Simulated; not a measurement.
# B on Sr(100): change of the work function, part 3 of 5

Wanted: Δφ(θ) for B/Sr(100), starting from the hollow site.

Plane-wave DFT, PBE, built-in PAW (the session's first sound run).

So far, work function, upper face (eV): step 2 (the clean slab) 2.55; step 3 (37 atoms, coverage 0.111 ML, cell 3x3) 2.59.

### Step 4. Adsorbate added, k-mesh 4×4×1, coverage 0.25 ML

System of this step: Sr16B (B/Sr(100)). The cell holds 17 atoms: 16 Sr and 1 B. Its edges and angles: a = 8.598 Å, b = 8.598 Å, c = 27.486 Å, α = 90.0°, β = 90.0°, γ = 90.0°. Vacuum lies along c.

Another coverage, to see how the dipoles act on each other as their distance changes.

File input.yaml:

```yaml
crystal:
  lattice:
    - [8.5984184592, 0.0, 0.0]
    - [0.0, 8.5984184592, 0.0]
    - [0.0, 0.0, 27.4857582605]
  atoms:
    - { symbol: Sr, position: [0.25, 0.25, 0.3274423036] }
    - { symbol: Sr, position: [0.0, 0.0, 0.4380450372] }
    - { symbol: Sr, position: [0.25, 0.25, 0.5473354321] }
    - { symbol: Sr, position: [0.0, 0.0, 0.6543664574] }
    - { symbol: Sr, position: [0.25, 0.75, 0.3274423036] }
    - { symbol: Sr, position: [0.0, 0.5, 0.4380450372] }
    - { symbol: Sr, position: [0.25, 0.75, 0.5473354321] }
    - { symbol: Sr, position: [0.0, 0.5, 0.6543664574] }
    - { symbol: Sr, position: [0.75, 0.25, 0.3274423036] }
    - { symbol: Sr, position: [0.5, 0.0, 0.4380450372] }
    - { symbol: Sr, position: [0.75, 0.25, 0.5473354321] }
    - { symbol: Sr, position: [0.5, 0.0, 0.6543664574] }
    - { symbol: Sr, position: [0.75, 0.75, 0.3274423036] }
    - { symbol: Sr, position: [0.5, 0.5, 0.4380450372] }
    - { symbol: Sr, position: [0.75, 0.75, 0.5473354321] }
    - { symbol: Sr, position: [0.5, 0.5, 0.6543664574] }
    - { symbol: B, position: [0.25, 0.25, 0.6725576964] }
kpoints:
  mp_grid: { grid: [4, 4, 1] }
hamiltonian:
  xc: pbe
scf:
  occupations: { method: fermi_dirac, width: 0.1 }
  convergence: { dr2_threshold: 1.0e-08 }
efield:
  axis: 3
  dipole_correction: true
  ramp_position: 0.97
  ramp_width: 0.06
relax:
  f_tol: 0.02
  max_steps: 60
  constraints: [{ sites: [0, 1, 4, 5, 8, 9, 12, 13] }]
output:
  bader: true
  dos: { projected: true, e_range: [-8, 4] }
  write_potential: true
  write_density: true
  volumetric_format: npy
  elf: true
```

Launch:

```
> dft run input.yaml --threads 8 --pin off --max-ram 12288MiB --backend cpu --events-out ev --progress --plain --runs-dir out
```

Numbers of over 12 decimals in the logs are rounded to 6 here.

What it wrote:

```text
[...]
Crystal: 17 atoms, lattice volume = 2032.099 Å³
Basis set: ecut = 420 eV, 39715 PW (Γ), exchange–correlation on 120×120×384 points (8 copies of the dense FFT grid, shifted against one another)
Bands: 99, of which v1, the nominal top of the filled ones, is band 82 counted from 1 (81 counted from 0)
Symmetry: 8 space group operations
[...]
k-points: 6 of 16
[...]
SCF iter   1: F=—  HF=-56858.706313 eV  |F-HF|=—  |Δ(HF+E_count)|=         —  Δρ=4.16e-3  dr2=6.96e0  ethr=1.77e-3  p=-0.150 e·Å  D=-1.34e-2 V/Å  ΔV_dip=0.37 eV  dr2_dipole=4.96e-2  V_vac-E_F(+/−)=2.71/2.34 eV  ⟨swp⟩=19.3  Hψ=4079  notcnv=0
[...]
SCF iter  10: F=-56858.375833 eV  HF=-56858.375833 eV  |F-HF|=9.31e-10  |Δ(HF+E_count)|=   3.46e-9  Δρ=1.58e-7  dr2=1.34e-9  ethr=6.13e-12  p=-0.122 e·Å  D=-1.09e-2 V/Å  ΔV_dip=0.30 eV  dr2_dipole=2.53e-10  V_vac-E_F(+/−)=2.85/2.55 eV  ⟨swp⟩=10.3  Hψ=4089  notcnv=0
SCF 1 converged in 10 iterations: F = -56858.375833 eV  dr2 = 1.34e-9
[...]
relax step   1: F+E_penalty+E_count = -56858.37583251 eV  Δ(F+E_penalty+E_count) = +0.000e0 eV  max|allowed force component| = 1.007e0 eV/Å  Δτ_max = 0.0000 Å  (10 SCF iters, accepted)
[...]
SCF iter   9: F=-56858.825004 eV  HF=-56858.825004 eV  |F-HF|=1.16e-10  |Δ(HF+E_count)|=   1.14e-8  Δρ=3.82e-7  dr2=5.40e-9  ethr=6.13e-12  p=-0.091 e·Å  D=-8.06e-3 V/Å  ΔV_dip=0.22 eV  dr2_dipole=2.59e-10  V_vac-E_F(+/−)=2.77/2.55 eV  ⟨swp⟩=11.0  Hψ=5241  notcnv=0
SCF 2 converged in 9 iterations: F = -56858.825004 eV  dr2 = 5.40e-9
relax step   2: F+E_penalty+E_count = -56858.82500434 eV  Δ(F+E_penalty+E_count) = -4.492e-1 eV  max|allowed force component| = 8.618e-1 eV/Å  Δτ_max = 0.1949 Å  (9 SCF iters, accepted)
[...]
SCF iter   9: F=-56859.093440 eV  HF=-56859.093440 eV  |F-HF|=1.72e-9  |Δ(HF+E_count)|=   1.84e-8  Δρ=3.66e-7  dr2=7.68e-9  ethr=1.00e-12  p=-0.061 e·Å  D=-5.45e-3 V/Å  ΔV_dip=0.15 eV  dr2_dipole=1.16e-9  V_vac-E_F(+/−)=2.70/2.55 eV  ⟨swp⟩=8.2  Hψ=5016  notcnv=0
SCF 3 converged in 9 iterations: F = -56859.093440 eV  dr2 = 7.68e-9
relax step   3: F+E_penalty+E_count = -56859.09344019 eV  Δ(F+E_penalty+E_count) = -2.684e-1 eV  max|allowed force component| = 5.575e-1 eV/Å  Δτ_max = 0.1992 Å  (9 SCF iters, accepted)
[...]
relax step   4: F+E_penalty+E_count = -56859.18368673 eV  Δ(F+E_penalty+E_count) = -9.025e-2 eV  max|allowed force component| = 1.970e-1 eV/Å  Δτ_max = 0.1976 Å  (9 SCF iters, accepted)
[...]
relax step   5: F+E_penalty+E_count = -56859.19976339 eV  Δ(F+E_penalty+E_count) = -1.608e-2 eV  max|allowed force component| = 1.064e-1 eV/Å  Δτ_max = 0.1230 Å  (8 SCF iters, accepted)
SCF iter   1: F=—  HF=-56859.205160 eV  |F-HF|=—  |Δ(HF+E_count)|=         —  Δρ=3.65e-4  dr2=1.98e-2  ethr=4.00e-5  p=-0.033 e·Å  D=-2.90e-3 V/Å  ΔV_dip=0.08 eV  dr2_dipole=1.66e-4  V_vac-E_F(+/−)=2.64/2.56 eV  ⟨swp⟩=3.8  Hψ=1157  notcnv=0
[...]
SCF iter   8: F=-56859.202738 eV  HF=-56859.202738 eV  |F-HF|=3.84e-9  |Δ(HF+E_count)|=   5.93e-9  Δρ=3.58e-7  dr2=5.35e-9  ethr=6.13e-12  p=-0.033 e·Å  D=-2.95e-3 V/Å  ΔV_dip=0.08 eV  dr2_dipole=2.18e-10  V_vac-E_F(+/−)=2.63/2.55 eV  ⟨swp⟩=12.0  Hψ=4845  notcnv=0
SCF 6 converged in 8 iterations: F = -56859.202738 eV  dr2 = 5.35e-9
relax step   6: F+E_penalty+E_count = -56859.20273776 eV  Δ(F+E_penalty+E_count) = -2.974e-3 eV  max|allowed force component| = 1.390e-2 eV/Å  Δτ_max = 0.0352 Å  (8 SCF iters, accepted)
[...]
SCF converged after 8 iterations
Free energy (F): -56859.202738 eV
[...]
Internal energy: -56858.437377 eV  (E = F + TS)
E sigma→0 (E₀):  -56858.820057 eV
Entropy (-TS):   -0.765361 eV (-45.021 meV/atom)
Fermi energy:    0.816064 eV
Dipole field:    D = -0.002944 V/Å  (p = -0.033059 e·Å, saw-weighted, corrected)
Work function:   Φ+ = 2.6346 eV   Φ− = 2.5536 eV
[...]
--- Forces (eV/Å), atoms counted from 1 ---
  atom   1  Sr    -0.00000000     0.00000000     0.08166249
  atom   2  Sr    -0.03127870    -0.03127870    -0.07569967
  atom   3  Sr    -0.00000000     0.00000000     0.01390474
  atom   4  Sr     0.00115382     0.00115382     0.00241969
  atom   5  Sr     0.00000000     0.00000000     0.08038795
  atom   6  Sr    -0.03127870     0.03127870    -0.07569967
  atom   7  Sr     0.00000000     0.00000000    -0.00944363
  atom   8  Sr     0.00115382    -0.00115382     0.00241969
  atom   9  Sr    -0.00000000     0.00000000     0.08038795
  atom  10  Sr     0.03127870    -0.03127870    -0.07569967
  atom  11  Sr    -0.00000000     0.00000000    -0.00944363
  atom  12  Sr    -0.00115382     0.00115382     0.00241969
  atom  13  Sr     0.00000000     0.00000000     0.07551040
  atom  14  Sr     0.03127870     0.03127870    -0.07569967
  atom  15  Sr    -0.00000000     0.00000000    -0.00621016
  atom  16  Sr    -0.00115382    -0.00115382     0.00241969
  atom  17  B     -0.00000000     0.00000000    -0.01362222
  max |Σ_I F_I| component: 1.40e-5 eV/Å
--- Band table (eV; the first three rows and the last of 6) ---
  k-point 0: bands = [... 78 lower, 0.4914, 0.7565, 0.8153, 0.8928, 0.8928, 1.0488, 1.1061, 1.1061, ... 13 higher]
  k-point 1: bands = [... 78 lower, 0.4102, 0.7030, 0.7098, 0.8435, 0.8944, 1.0108, 1.0264, 1.0763, ... 13 higher]
  k-point 2: bands = [... 78 lower, 0.4235, 0.5214, 0.6462, 0.7174, 0.8270, 0.8869, 1.0327, 1.1266, ... 13 higher]
  k-point 5: bands = [... 78 lower, 0.6498, 0.6498, 0.8240, 0.8240, 0.8594, 1.2981, 1.4311, 1.4311, ... 13 higher]
--- Relaxed structure (6 steps of the walk, 6 accepted, 0 SCFs on fresh bases) ---
  F+E_penalty+E_count = -56859.20273776 eV   max|allowed force component| = 1.390e-2 eV/Å
  atoms:
    - { symbol: Sr, position: [0.25, 0.25, 0.3274423036] }
    - { symbol: Sr, position: [0.0, 0.0, 0.4380450372] }
    - { symbol: Sr, position: [0.25, 0.25, 0.547944] }
    - { symbol: Sr, position: [0.020575, 0.020575, 0.657372] }
    - { symbol: Sr, position: [0.25, 0.750000, 0.3274423036] }
    - { symbol: Sr, position: [0.0, 0.5, 0.4380450372] }
    - { symbol: Sr, position: [0.25, 0.750000, 0.548195] }
    - { symbol: Sr, position: [0.020575, 0.479425, 0.657372] }
    - { symbol: Sr, position: [0.750000, 0.25, 0.3274423036] }
    - { symbol: Sr, position: [0.5, 0.0, 0.4380450372] }
    - { symbol: Sr, position: [0.750000, 0.25, 0.548195] }
    - { symbol: Sr, position: [0.479425, 0.020575, 0.657372] }
    - { symbol: Sr, position: [0.750000, 0.750000, 0.3274423036] }
    - { symbol: Sr, position: [0.5, 0.5, 0.4380450372] }
    - { symbol: Sr, position: [0.750000, 0.750000, 0.550674] }
    - { symbol: Sr, position: [0.479425, 0.479425, 0.657372] }
    - { symbol: B, position: [0.25, 0.25, 0.647348] }
--- Bader charges: 17 sites ---
  site symbol  charge [e]  shift [e]
     0     Sr     -0.1656     0.0000
     1     Sr      0.1260     0.0000
     2     Sr      0.7487     0.0000
     3     Sr      0.5216     0.0000
     4     Sr     -0.1534     0.0000
     5     Sr      0.1261     0.0000
     6     Sr     -0.1574     0.0000
     7     Sr      0.5217     0.0000
     8     Sr     -0.1534     0.0000
     9     Sr      0.1261     0.0000
    10     Sr     -0.1574     0.0000
    11     Sr      0.5216     0.0000
    12     Sr     -0.1718     0.0000
    13     Sr      0.1260     0.0000
    14     Sr      0.0234     0.0000
    15     Sr      0.5216     0.0000
    16      B     -2.4039     0.0000
  estimated error of the sums over rays = 8.0e-4 e
```

It took 99 s on 8 threads of Arm Neoverse V2, shared host; peak memory 5.4 GiB.

The steps of the relaxation:

```csv
step,energy less that of the first step (eV),largest force component (eV/Å)
1,0.0000,1.0069
2,-0.4492,0.8618
3,-0.7176,0.5575
4,-0.8079,0.1970
5,-0.8239,0.1064
6,-0.8269,0.0139
```

Forces are held to the 8 operations that the run works with; a distortion that breaks them can't arise in this run.

The atoms that moved most (Å):

```csv
atom,dx,dy,dz,length
B17,0.000,0.000,-0.693,0.693
Sr16,-0.177,-0.177,0.083,0.263
Sr12,-0.177,0.177,0.083,0.263
Sr8,0.177,-0.177,0.083,0.263
Sr4,0.177,0.177,0.083,0.263
Sr15,0.000,0.000,0.092,0.092
Sr7,0.000,0.000,0.024,0.024
Sr11,0.000,0.000,0.024,0.024
```

The relaxed structure:

```xyz
17
Lattice="8.5984 0.0000 0.0000 0.0000 8.5984 0.0000 0.0000 0.0000 27.4858" Properties=species:S:1:pos:R:3
Sr    2.1496    2.1496    9.0000
Sr    0.0000    0.0000   12.0400
Sr    2.1496    2.1496   15.0606
Sr    0.1769    0.1769   18.0684
Sr    2.1496    6.4488    9.0000
Sr    0.0000    4.2992   12.0400
Sr    2.1496    6.4488   15.0676
Sr    0.1769    4.1223   18.0684
Sr    6.4488    2.1496    9.0000
Sr    4.2992    0.0000   12.0400
Sr    6.4488    2.1496   15.0676
Sr    4.1223    0.1769   18.0684
Sr    6.4488    6.4488    9.0000
Sr    4.2992    4.2992   12.0400
Sr    6.4488    6.4488   15.1357
Sr    4.1223    4.1223   18.0684
B     2.1496    2.1496   17.7928
```

Numbers from this step:

```yaml
energy_at_zero_smearing: -56858.8201 eV
work_function_upper_face: 2.635 eV
work_function_lower_face: 2.554 eV
dipole_along_the_normal: -0.03306 e·Å
step_between_the_vacuum_levels: 0.08091 eV
```

The density of states has structure finer than the step of the table below, so its rows give means over 0.25 eV, whole bins alone (the curve runs from -8 to 0.6 eV). Peaks (eV: height): -5.230: 55.8, -0.720: 79.5, -0.390: 31.4, -0.090: 48.6, 0.030: 55.3, 0.210: 33.2, 0.570: 55.1.

Density of states against energy, zero at the Fermi level; means over each step:

```csv
energy (eV),density of states (states/eV a cell)
-5.50,0
-5.25,8.49
-5.00,0
-4.75,0
-4.50,0
-4.25,0
-4.00,0
-3.75,0
-3.50,0
-3.25,0.902
-3.00,2.91
-2.75,2.96
-2.50,7.45
-2.25,2.56
-2.00,8.91
-1.75,6.99
-1.50,13.2
-1.25,13.1
-1.00,16.2
-0.75,17.6
-0.50,15.5
-0.25,10.5
0.00,28.3
0.25,24.0
```

Projected DOS per atom over height of the atomic layer and energy from the Fermi level. Layers: Sr4 Sr4 Sr4 Sr4B from below.

Ten even steps from '0' (0.00 states/eV) to '9' (1.00 states/eV), each cell a mean:
```
1123
1139
6646
8667
6758
5446
5553
3241
1320
1210
0000
0000
0000
0000
0005
0003
0000
0000
0000
0000
0000
0000
```
Columns: height of the atomic layer (Å) from 9 to 18.0; rows upwards: energy from the Fermi level (eV) from -7.96 to 0.545.

Valence density in the ca plane at fractional y = 0.250, with atoms of Sr and B within 0.2 Å of it. It is the smooth field of the valence electrons, not physical close to the nuclei.

Values in e/Å³, 12 rows by 16 columns, each cell a mean:
```
0.1 0.1 0.0 0.0 0.0 0.0 0.1 0.0 0.0 0.0 0.0 0.0 0.0 0.0 0.0 0.0
0.6 0.3 0.0 0.0 0.0 0.1 0.6 0.4 0.0 0.0 0.0 0.0 0.0 0.0 0.0 0.0
2.2 1.3 0.1 0.0 0.0 0.2 2.1 1.5 0.1 0.0 0.0 0.0 0.0 0.0 0.0 0.0
2.0 1.0 0.1 0.0 0.0 0.2 1.9 1.2 0.1 0.0 0.0 0.0 0.0 0.0 0.0 0.0
0.3 0.1 0.0 0.0 0.0 0.1 0.3 0.2 0.0 0.0 0.0 0.0 0.0 0.0 0.0 0.0
0.0 0.0 0.0 0.0 0.0 0.0 0.0 0.0 0.0 0.0 0.0 0.0 0.0 0.0 0.0 0.0
0.1 0.0 0.0 0.0 0.0 0.0 0.0 0.0 0.1 0.1 0.1 0.0 0.0 0.0 0.0 0.0
0.7 0.3 0.0 0.0 0.0 0.1 0.6 0.4 0.1 0.3 0.1 0.0 0.0 0.0 0.0 0.0
2.2 1.3 0.1 0.0 0.0 0.2 2.1 1.5 0.3 0.5 0.3 0.0 0.0 0.0 0.0 0.0
2.0 1.0 0.1 0.0 0.0 0.2 1.9 1.2 0.3 0.5 0.3 0.0 0.0 0.0 0.0 0.0
0.3 0.1 0.0 0.0 0.0 0.1 0.3 0.2 0.1 0.2 0.1 0.0 0.0 0.0 0.0 0.0
0.0 0.0 0.0 0.0 0.0 0.0 0.0 0.0 0.1 0.1 0.1 0.0 0.0 0.0 0.0 0.0
```
Columns run along c (16.0 Å, from fractional 0.31 to 0.89 of the cell), rows up along a (8.6 Å). Atoms in or near the plane, at fractional coordinates: Sr at (0.33, 0.25), Sr at (0.55, 0.25), Sr at (0.33, 0.75), Sr at (0.55, 0.75), B at (0.65, 0.25).

ELF in the ca plane at fractional y = 0.250, with atoms of Sr and B within 0.2 Å of it. It is the smooth field of the valence electrons, not physical close to the nuclei.

Ten even steps from '0' (0.00) to '9' (0.85), each cell a mean:
```
32234555433345553211234432211222211000000000
11111355544455421010012443322333211000000000
35531135666665211455211345555544321000000000
99984125676664115999830256677765431100000000
97798214677763139967971147788776532100000000
92289214677763149814981147888876532100000000
97798214677763139967971147788776532100000000
99984125676664115999830256677765431100000000
35421135665665311354201345545544321000000000
11111355544455421010013443322333211000000000
32334555433345553211234432211222211000000000
44445555433345554322245543322233221000000000
11123455544445432100124666554444332100000000
12211245655554310122114788887765542110000000
68862135666654103788513799999876543210000000
99996115777753128999932798789987654211000000
93398214777752149825962773059987654321000000
94498214777752149835962773159987654321000000
99996115777753128999932798789887654211000000
68862135666654113788513799999876543210000000
12211245655554310122114788887665542110000000
11123455543445532100124666544444332100000000
44445655433345554322345543222223221000000000
```
Columns run along c (16.0 Å, from fractional 0.31 to 0.89 of the cell), rows up along a (8.6 Å). Atoms in or near the plane, at fractional coordinates: Sr at (0.33, 0.25), Sr at (0.55, 0.25), Sr at (0.33, 0.75), Sr at (0.55, 0.75), B at (0.65, 0.25).

Electrostatic potential energy in the ca plane at fractional y = 0.250, with atoms of Sr and B within 0.2 Å of it. With pseudopotentials it is smooth inside the atoms' cores, unlike the true potential.

Ten even steps from '0' (-82 eV) to '9' (4 eV), each cell a mean:
```
99999999999999999999999999999999999999999999
99999999999999999999999999999999999999999999
88889999999999999888899999999999999999999999
64468999999999998645789999999999999999999999
20027899999999987100489999999999999999999999
10006899999999986000279999999999999999999999
30027899999999987100489999999999999999999999
75578999999999998645789999999999999999999999
88889999999999999888899999999999999999999999
99999999999999999999999999999999999999999999
99999999999999999999999999999999999999999999
99999999999999999999999999999999999999999999
99999999999999999999999999999999999999999999
98899999999999999999999999999999999999999999
87788999999999998877899999999999999999999999
51148999999999997412689997689999999999999999
10016899999999986000279973258999999999999999
10016899999999986000389974258999999999999999
51158999999999997412689997689999999999999999
87788999999999998877899999999999999999999999
98899999999999999999999999999999999999999999
99999999999999999999999999999999999999999999
99999999999999999999999999999999999999999999
```
Columns run along c (16.0 Å, from fractional 0.31 to 0.89 of the cell; values clipped at the 3rd and 97th percentile), rows up along a (8.6 Å). Atoms in or near the plane, at fractional coordinates: Sr at (0.33, 0.25), Sr at (0.55, 0.25), Sr at (0.33, 0.75), Sr at (0.55, 0.75), B at (0.65, 0.25).

The relaxation took 6 steps and lowered the energy by 0.83 eV; the largest force on the free atoms ends at 0.014 eV/Å.

By hand: a sheet of dipoles makes a step −p/(ε₀A) in the electron's potential. With e/ε₀ = 180.95 V·Å, p = -0.03306 e·Å and A = 73.93 Å², that is −180.95 × (-0.03306) / 73.93 = +0.081 eV, and the two vacuum levels of the run differ by +0.081 eV.

The covered face has 2.63 eV, +0.08 eV against the clean one; the bare back face has moved by -0.01 eV, a measure of how thin the slab is. The added atoms end 0.3 Å under the highest substrate atom on average, so this is no overlayer any more.

### Step 5. The covered slab, k-mesh 4×4×1, coverage 0.5 ML

System of this step: Sr8B (B/Sr(100)). The cell holds 18 atoms: 16 Sr and 2 B. Cell: a = 8.598 Å, b = 8.598 Å, c = 27.486 Å, α = 90.0°, β = 90.0°, γ = 90.0°. Vacuum lies along c.

Another coverage, to see how the dipoles act on each other as their distance changes.

Changes to input.yaml since step 4:

```diff
@@ -23,2 +23,3 @@
     - { symbol: B, position: [0.25, 0.25, 0.6725576964] }
+    - { symbol: B, position: [0.75, 0.75, 0.6725576964] }
 kpoints:
@@ -45,2 +46 @@
   volumetric_format: npy
-  elf: true
```

What it wrote:

```text
[...]
Crystal: 18 atoms, lattice volume = 2032.099 Å³
Basis set: ecut = 420 eV, 39715 PW (Γ), exchange–correlation on 120×120×384 points (8 copies of the dense FFT grid, shifted against one another)
Bands: 101, of which v1, the nominal top of the filled ones, is band 83 counted from 1 (82 counted from 0)
Symmetry: 16 space group operations
[...]
2     Sr      0.7021     0.0000
     3     Sr      0.9394     0.0000
     4     Sr     -0.1483     0.0000
     5     Sr      0.1153     0.0000
     6     Sr     -0.1632     0.0000
     7     Sr      0.9395     0.0000
[...]
14     Sr      0.7021     0.0000
    15     Sr      0.9394     0.0000
    16      B     -2.3139     0.0000
    17      B     -2.3139     0.0000
  estimated error of the sums over rays = 7.2e-4 e
[key lines of the parts left out:]
SCF converged after 8 iterations
Free energy (F): -57012.828728 eV
Fermi energy:    0.813633 eV
Dipole field:    D = -0.005540 V/Å  (p = -0.062212 e·Å, saw-weighted, corrected)
Work function:   Φ+ = 2.7019 eV   Φ− = 2.5497 eV
```

Elapsed: 98 s, on 8 threads; peak memory 5.5 GiB.

Step by step:

```csv
step,energy less that of the first step (eV),largest force component (eV/Å)
1,0.0000,0.9543
2,-0.4726,0.7944
3,-0.8415,0.4589
4,-0.9102,0.3702
5,-0.9434,0.0827
6,-0.9456,0.0085
```

The run keeps the 16 symmetry operations that it works with, so distortions that break them were not tested.

The atoms that moved most (Å):

```csv
atom,dx,dy,dz,length
B18,0.000,0.000,-0.649,0.649
B17,0.000,0.000,-0.649,0.649
Sr3,0.000,0.000,0.095,0.095
Sr15,0.000,0.000,0.095,0.095
Sr12,0.000,0.000,0.068,0.068
Sr16,0.000,0.000,0.068,0.068
Sr8,0.000,0.000,0.068,0.068
Sr4,0.000,0.000,0.068,0.068
```

Final coordinates:

```cif
data_structure
_symmetry_space_group_name_H-M 'P 1'
_symmetry_Int_Tables_number 1
_cell_length_a 8.5984
_cell_length_b 8.5984
_cell_length_c 27.4858
_cell_angle_alpha 90.000
_cell_angle_beta 90.000
_cell_angle_gamma 90.000
_cell_volume 2032.10
loop_
_atom_site_label
_atom_site_type_symbol
_atom_site_fract_x
_atom_site_fract_y
_atom_site_fract_z
_atom_site_occupancy
Sr1 Sr 0.25000 0.25000 0.32744 1
Sr2 Sr 0.00000 0.00000 0.43805 1
Sr3 Sr 0.25000 0.25000 0.55079 1
Sr4 Sr 0.00000 0.00000 0.65682 1
Sr5 Sr 0.25000 0.75000 0.32744 1
Sr6 Sr 0.00000 0.50000 0.43805 1
Sr7 Sr 0.25000 0.75000 0.54755 1
Sr8 Sr 0.00000 0.50000 0.65682 1
Sr9 Sr 0.75000 0.25000 0.32744 1
Sr10 Sr 0.50000 0.00000 0.43805 1
Sr11 Sr 0.75000 0.25000 0.54755 1
Sr12 Sr 0.50000 0.00000 0.65682 1
Sr13 Sr 0.75000 0.75000 0.32744 1
Sr14 Sr 0.50000 0.50000 0.43805 1
Sr15 Sr 0.75000 0.75000 0.55079 1
Sr16 Sr 0.50000 0.50000 0.65682 1
B17 B 0.25000 0.25000 0.64893 1
B18 B 0.75000 0.75000 0.64893 1
```

The density of states has structure finer than the step of the table below, so its rows give means over 0.2 eV, whole bins alone (the curve runs from -8 to 0.63 eV). Peaks (eV: height): -1.92: 24.0, -0.75: 25.6, -0.45: 23.6, -0.12: 26.2, 0.09: 70.9, 0.27: 61.5, 0.54: 86.6.

Density of states against energy, zero at the Fermi level; means over each step:

energy (eV), density of states (states/eV a cell) and a bar:
```
     -5.6        0.0 
     -5.4        4.8 ####
     -5.2        8.7 ########
     -5.0        5.2 #####
     -4.8        0.1 
     -4.6        0.0 
     -4.4        0.0 
     -4.2        0.0 
     -4.0        0.0 
     -3.8        0.0 
     -3.6        0.0 
     -3.4        0.0 
     -3.2        1.1 #
     -3.0        2.7 ##
     -2.8        2.7 ##
     -2.6        3.6 ###
     -2.4        5.7 #####
     -2.2        4.3 ####
     -2.0       10.8 ##########
     -1.8        7.4 #######
     -1.6        8.4 ########
     -1.4       14.0 #############
     -1.2       14.3 #############
     -1.0       12.6 ###########
     -0.8       18.7 #################
     -0.6       13.5 ############
     -0.4       19.5 ##################
     -0.2       15.9 ##############
      0.0       27.6 #########################
      0.2       33.1 ##############################
      0.4       21.5 ###################
```

The relaxation took 6 steps and lowered the energy by 0.95 eV; the largest force on the free atoms ends at 0.0085 eV/Å.

The covered face has 2.70 eV, +0.15 eV against the clean one; the bare back face has moved by -0.02 eV, a measure of how thin the slab is. The added atoms end 0.2 Å under the highest substrate atom on average, so this is no overlayer any more.

[end of part 3 of 5]

[Logs are printed without paths, hosts, clocks, repeated set-up lines and the standing remarks that a program may print on its own settings, such as how far it seeks lower states.]

[Hosts, paths, dates, database ids (printed as entryN), source tags and the programs' standing remarks are cut or masked in the printed files.]

[Maps of the electrostatic potential energy from the program leave out the sawtooth potential of an applied field or a dipole correction, so their vacuum need not be flat; planar profiles and work functions include it.]

[The density of states shown here was stored with 400 of the rows of the run's finer table, so its peaks can read low, often by over a quarter, or be missed, and its means over a window can be off by a tenth or more.]
